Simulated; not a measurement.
# What other settings do to the phonons of TiGe (model cell, started as zinc blende), part 2 of 2

Aim: a phonon run on TiGe (model cell, started as zinc blende) at the usual settings, then tests of other inputs against it.

DFT PBE, scalar-relativistic, plane waves, PAW.

So far, highest frequency on the path or at a solved wavevector (cm⁻¹): step 3 (response at finite wavevector) 283.

The structure was built from a prototype and need not be the compound's stable phase.

## (5) Test: a typed displacement of 0.0005 Å

The change under test: a typed displacement of 0.0005 Å. A short step drowns in force noise and a long one picks up anharmonic terms. Against the base run the input also has finite displacements, to which this key belongs, in place of linear response, in a 2×2×2 supercell.

Contents of input.yaml:

```yaml
crystal:
  lattice:
    - [0.0, 2.9230550389, 2.9230550389]
    - [2.9230550389, 0.0, 2.9230550389]
    - [2.9230550389, 2.9230550389, 0.0]
  atoms:
    - { symbol: Ti, position: [0.0, 0.0, 0.0] }
    - { symbol: Ge, position: [0.25, 0.25, 0.25] }
kpoints:
  mp_grid: { grid: [12, 12, 12] }
hamiltonian:
  xc: pbe
scf:
  occupations: { method: gaussian, width: 0.01 }
output:
  eigenvalues: true
phonons:
  method: fd
  supercell: [2, 2, 2]
  temperatures: { t_max: 1000, t_step: 50 }
  qpath:
    path:
      - [[0.0, 0.0, 0.0], [-0.5, -0.5, 0.0], [-0.375, -0.375, 0.25]]
      - [[-0.375, 0.0, 0.375], [0.0, 0.0, 0.0], [0.0, 0.0, 0.5], [-0.5, -0.25, 0.25], [-0.5, -0.5, 0.0]]
    npoints: 10
  amplitude: 0.0005
```

The run is started by

```sh
$ dft run input.yaml --threads 4 --pin off --max-ram 7168MiB --backend cpu --events-out ev --progress --plain --runs-dir out
```

Numbers of over 12 decimals in the logs are rounded to 6 here.

What it wrote:

```text
Warning: phonons: the dynamical matrix that this run interpolates holds no multipole term above the dipole-dipole one, and a site of this crystal is no centre of inversion, so its interpolated transverse optical and acoustic branches and sound speeds can stay off near Gamma, and the density of states and the thermodynamics with them. What a run solves at a wave vector of phonons.qpoints, Gamma apart, where the deck admits one, is free of this, and under fd what a larger phonons.supercell samples
Engine: dft, aarch64-unknown-linux-gnu
Pseudopotentials: kind: paw
Pseudopotential: Ti, paw, valence charge 12, recommended cutoff 420 eV (normal), Ti.paw
Pseudopotential: Ge, paw, valence charge 14, recommended cutoff 420 eV (normal), Ge.paw
Functional definition: PBE
  parameter kappa = 0.804
  parameter beta = 0.066725
  exchange = pbe_x(kappa = kappa, mu = beta*pi^2/3)
  correlation = pbe_c(beta = beta)
Crystal: 16 atoms, lattice volume = 399.605 Å³
Basis set: ecut = 420 eV, 7799 PW (Γ), exchange–correlation on 120×120×120 points (8 copies of the dense FFT grid, shifted against one another)
Bands: 136, of which v1, the nominal top of the filled ones, is band 104 counted from 1 (103 counted from 0)
Symmetry: 192 space group operations
k-points: 16 of 216 (time reversal used)
Non-local potential: Ti, projectors of the file, l = 0: 3, l = 1: 2, l = 2: 3, l = 3: 1
Non-local potential: Ge, projectors of the file, l = 0: 2, l = 1: 2, l = 2: 3, l = 3: 1
PAW form: soft (Blöchl's): semilocal exchange-correlation on the pseudo side does not see the compensation charge
PAW one-centre angular grid: Ti, 590 points (default); XC on 64 Gauss nodes
PAW one-centre angular grid: Ge, 590 points (default); XC on 64 Gauss nodes
Initial density: handed on by an earlier stage of this run
Initial wavefunctions: those handed on with the density
Functional: x = pbe(κ = 0.804, μ = 0.219515), c = pbe(β = 0.066725)
SCF iter   1: F=—  HF=-54350.486429 eV  |F-HF|=—  |Δ(HF+E_count)|=         —  Δρ=1.79e-8  dr2=9.84e-13  ethr=1.00e-12  ⟨swp⟩=3.0  Hψ=5337  notcnv=0
preconditioner: auto → Resta (q_TF=auto, 2.447 Å⁻¹)  ε∞=12.5  [insulator: Δε(μ)=0.246 eV  Ē_g=4.389 eV  σ=0.010 eV  W_gap=1.00  n_scr=112 (ndim 8)  ℏωp=14.9 eV  f_vac=0.001  D(μ)=0.00/eV (n_scr^D=0)  ε∞_Penn≈12.5]
SCF iter   2: F=-54350.486429 eV  HF=-54350.486429 eV  |F-HF|=1.46e-11  |Δ(HF+E_count)|=    0.00e0  Δρ=9.42e-9  dr2=2.41e-13  ethr=1.00e-12  ⟨swp⟩=4.0  Hψ=5739  notcnv=0
SCF 1 converged in 2 iterations: F = -54350.486429 eV  dr2 = 2.41e-13
[...]
Bands: 17, of which v1, the nominal top of the filled ones, is band 13 counted from 1 (12 counted from 0)
Symmetry: 24 space group operations
k-points: 72 of 1728 (time reversal used)
[...]
eigensolver tolerance schedule: the retry pair's looser diagonalisation over-reported the residual by 510643.93 of it (diagonalisation noise at an unbounded share of the residual, at the tolerance the schedule requests for it); recorded, not acted on — ethr = c·dr2/N_el stays at c = 1.0e-1
[...]
SCF 2 converged in 6 iterations: F = -6793.810804 eV  dr2 = 5.07e-14
[...]
k-points: 280 of 1728 (irreducible under 4 space group operations, time reversal used)
[...]
eigensolver tolerance schedule: the retry pair's looser diagonalisation over-reported the residual by 837486.58 of it (diagonalisation noise at 0.25 of the residual, at the tolerance the schedule requests for it); recorded, not acted on — ethr = c·dr2/N_el stays at c = 1.0e-1
[...]
SCF 3 converged in 2 iterations: F = -6793.810804 eV  dr2 = 1.14e-12
NSCF: frozen V_eff on 6 k-points
DFPT response loops at Γ: preconditioner auto → none (the input reference at scf.mixing.eps_inf says where Resta's filter doesn't serve); β = 0.50; Broyden in place of MSR1
── the response to a field inside a basis, on 12×12×12 k-points: an SCF that follows is theirs, and a resumed run solves both again ──
Bands: 14, of which v1, the nominal top of the filled ones, is band 13 counted from 1 (12 counted from 0)
k-points: 182 of 1728 (irreducible under 6 space group operations, time reversal used)
[...]
Eigensolver: Dense (182 Hₖ)
[...]
SCF 1 converged in 5 iterations: F = -6793.808843 eV  dr2 = 1.87e-9
DFPT response loops at Γ: mixed as the last ones told, above
Symmetry: 4 space group operations
k-points: 46 of 216 (time reversal used)
[...]
```

The job ended after 3.4 min (4 threads of Arm Neoverse N1, shared host; peak memory 3.2 GiB).

The run was cut off at the time limit after its SCF cycle had converged; no result of it is taken.

The program's message: “Warning: rende”

## (6) Test: response accuracy low

The change under test: response accuracy low. The key sets when the response loops end. Against the base run the input also has a 2×2×2 q mesh.

Changes to input.yaml since step 5:

```diff
@@ -17,4 +17,4 @@
 phonons:
-  method: fd
-  supercell: [2, 2, 2]
+  method: dfpt
+  qmesh: [2, 2, 2]
   temperatures: { t_max: 1000, t_step: 50 }
@@ -25,2 +25,2 @@
     npoints: 10
-  amplitude: 0.0005
+  response_accuracy: low
```

What it wrote:

```text
Warning: phonons: the dynamical matrix that this run interpolates holds no multipole term above the dipole-dipole one, and a site of this crystal is no centre of inversion, so its interpolated transverse optical and acoustic branches and sound speeds can stay off near Gamma, and the density of states and the thermodynamics with them. What a run solves at a wave vector of phonons.qpoints, Gamma apart, where the deck admits one, is free of this, and under fd what a larger phonons.supercell samples
Engine: dft, aarch64-unknown-linux-gnu
Pseudopotentials: kind: paw
Pseudopotential: Ti, paw, valence charge 12, recommended cutoff 420 eV (normal), Ti.paw
Pseudopotential: Ge, paw, valence charge 14, recommended cutoff 420 eV (normal), Ge.paw
Functional definition: PBE
  parameter kappa = 0.804
  parameter beta = 0.066725
  exchange = pbe_x(kappa = kappa, mu = beta*pi^2/3)
  correlation = pbe_c(beta = beta)
Crystal: 2 atoms, lattice volume = 49.951 Å³
Basis set: ecut = 420 eV, 941 PW (Γ), exchange–correlation on 60×60×60 points (8 copies of the dense FFT grid, shifted against one another)
Bands: 17, of which v1, the nominal top of the filled ones, is band 13 counted from 1 (12 counted from 0)
Symmetry: 24 space group operations
k-points: 72 of 1728 (time reversal used)
Non-local potential: Ti, projectors of the file, l = 0: 3, l = 1: 2, l = 2: 3, l = 3: 1
Non-local potential: Ge, projectors of the file, l = 0: 2, l = 1: 2, l = 2: 3, l = 3: 1
PAW form: soft (Blöchl's): semilocal exchange-correlation on the pseudo side does not see the compensation charge
PAW one-centre angular grid: Ti, 590 points (default); XC on 64 Gauss nodes
PAW one-centre angular grid: Ge, 590 points (default); XC on 64 Gauss nodes
Initial density: superposition of atomic densities (neutral atoms: chi_scale 0, normalization atom), corrected by the library's trained network
Initial wavefunctions: pseudopotential atomic-orbital guess
Functional: x = pbe(κ = 0.804, μ = 0.219515), c = pbe(β = 0.066725)
SCF iter   1: F=—  HF=-6793.814259 eV  |F-HF|=—  |Δ(HF+E_count)|=         —  Δρ=6.07e-3  dr2=2.91e-2  ethr=1.77e-3  ⟨swp⟩=5.4  Hψ=5349  notcnv=0
preconditioner: auto → none  [insulator: Δε(μ)=0.290 eV  Ē_g=4.547 eV  σ=0.010 eV  W_gap=1.00  n_scr=14 (ndim 8)  ℏωp=14.9 eV  f_vac=0.002  D(μ)=0.00/eV (n_scr^D=0)  ε∞_Penn≈11.7]
SCF iter   2: F=—  HF=-6793.810745 eV  |F-HF|=—  |Δ(HF+E_count)|=   3.51e-3  Δρ=2.15e-3  dr2=2.56e-3  ethr=1.12e-4  ⟨swp⟩=2.0  Hψ=2085  notcnv=0
SCF iter   3: F=—  HF=-6793.810799 eV  |F-HF|=—  |Δ(HF+E_count)|=   5.33e-5  Δρ=4.80e-4  dr2=5.45e-5  ethr=9.84e-6  ⟨swp⟩=2.6  Hψ=2027  notcnv=0
SCF iter   4: F=—  HF=-6793.810803 eV  |F-HF|=—  |Δ(HF+E_count)|=   4.45e-6  Δρ=1.60e-4  dr2=6.69e-6  ethr=2.09e-7  ⟨swp⟩=2.0  Hψ=1872  notcnv=0
SCF iter   5: F=—  HF=-6793.810806 eV  |F-HF|=—  |Δ(HF+E_count)|=   3.23e-6  Δρ=1.54e-5  dr2=5.41e-8  ethr=2.57e-8  ⟨swp⟩=2.0  Hψ=1872  notcnv=0
SCF iter   6: F=—  HF=-6793.810804 eV  |F-HF|=—  |Δ(HF+E_count)|=   2.66e-6  Δρ=3.07e-6  dr2=2.44e-9  ethr=2.08e-10  ⟨swp⟩=2.0  Hψ=2088  notcnv=0
SCF iter   7: F=—  HF=-6793.810804 eV  |F-HF|=—  |Δ(HF+E_count)|=   5.03e-9  Δρ=3.91e-7  dr2=7.94e-11  ethr=9.38e-12  ⟨swp⟩=3.0  Hψ=2160  notcnv=0
SCF iter   8: F=-6793.810804 eV  HF=-6793.810804 eV  |F-HF|=5.46e-12  |Δ(HF+E_count)|=  1.82e-12  Δρ=1.05e-7  dr2=5.64e-12  ethr=1.00e-12  ⟨swp⟩=5.2  Hψ=4619  notcnv=0
SCF 1 converged in 8 iterations: F = -6793.810804 eV  dr2 = 5.64e-12
[...]
eigensolver tolerance schedule: the retry pair's looser diagonalisation over-reported the residual by 276475.78 of it (diagonalisation noise at an unbounded share of the residual, at the tolerance the schedule requests for it); recorded, not acted on — ethr = c·dr2/N_el stays at c = 1.0e-1
[...]
SCF 2 converged in 7 iterations: F = -6793.810804 eV  dr2 = 9.95e-17
k-points: 280 of 1728 (irreducible under 4 space group operations, time reversal used)
[...]
eigensolver tolerance schedule: the retry pair's looser diagonalisation over-reported the residual by 2370378.68 of it (diagonalisation noise at 1.30 of the residual, at the tolerance the schedule requests for it); recorded, not acted on — ethr = c·dr2/N_el stays at c = 1.0e-1
[...]
SCF 3 converged in 2 iterations: F = -6793.810804 eV  dr2 = 6.04e-13
NSCF: frozen V_eff on 6 k-points
DFPT response loops at Γ: preconditioner auto → none (the input reference at scf.mixing.eps_inf says where Resta's filter doesn't serve); β = 0.50; Broyden in place of MSR1
── the response to a field inside a basis, on 12×12×12 k-points: an SCF that follows is theirs, and a resumed run solves both again ──
Bands: 14, of which v1, the nominal top of the filled ones, is band 13 counted from 1 (12 counted from 0)
k-points: 182 of 1728 (irreducible under 6 space group operations, time reversal used)
[...]
Eigensolver: Dense (182 Hₖ)
[...]
SCF 1 converged in 5 iterations: F = -6793.808843 eV  dr2 = 1.88e-9
DFPT response loops at Γ: mixed as the last ones told, above
NSCF: frozen V_eff on 72 k-points
NSCF: frozen V_eff on 163 k-points
DFPT response loops at q = (0, 0, 0) (fractional): mixed as the last ones told, above
NSCF: frozen V_eff on 952 k-points
DFPT response loops at q = (0, 0, -0.5) (fractional): preconditioner auto → Resta (q_TF=auto, 2.447 Å⁻¹)  ε∞=15.6 (no band partly filled); β = 1.00, the filter's whole step (`scf.mixing.beta` (0.50) is not read by the response loops at its default; to damp them type it under 1.00, their step now; it binds the ground state too); Broyden in place of MSR1
```

Elapsed: 1.9 min, on 4 threads; peak memory 1.3 GiB.

The run was cut off at the time limit after its SCF cycle had converged; no result of it is taken.

The program's message: “Warning: rende”

## (7) Summary of results

```yaml
highest_optical_mode_at_the_zone_centre_no_lo_to_term_base: 243 cm⁻¹
lowest_optical_zone_centre_mode_base: 243 cm⁻¹
```

In words: With finite displacements in the unit cell alone the run was refused at the start: finite displacements without a supercell. With a typed displacement of 0.0005 Å the run was stopped at its time limit after 204 s, which says nothing on the setting. With response accuracy low the run was stopped at its time limit after 116 s, which says nothing on the setting. The base run itself has imaginary modes: it ran to its end, but the structure is not a minimum. The program warns that the interpolation holds no quadrupole term, so branches close to Γ can be off in this crystal. The starting cell was built on a prototype and not taken from a measurement, so the phase need not exist. These are harmonic frequencies at zero temperature: anharmonic shifts, linewidths and thermal expansion are left out.

[Logs are printed without paths, hosts, clocks, repeated set-up lines and the standing remarks that a program may print on its own settings, such as how far it seeks lower states.]

[Hosts, paths, dates, database ids (printed as entryN), source tags and the programs' standing remarks are cut or masked in the printed files.]
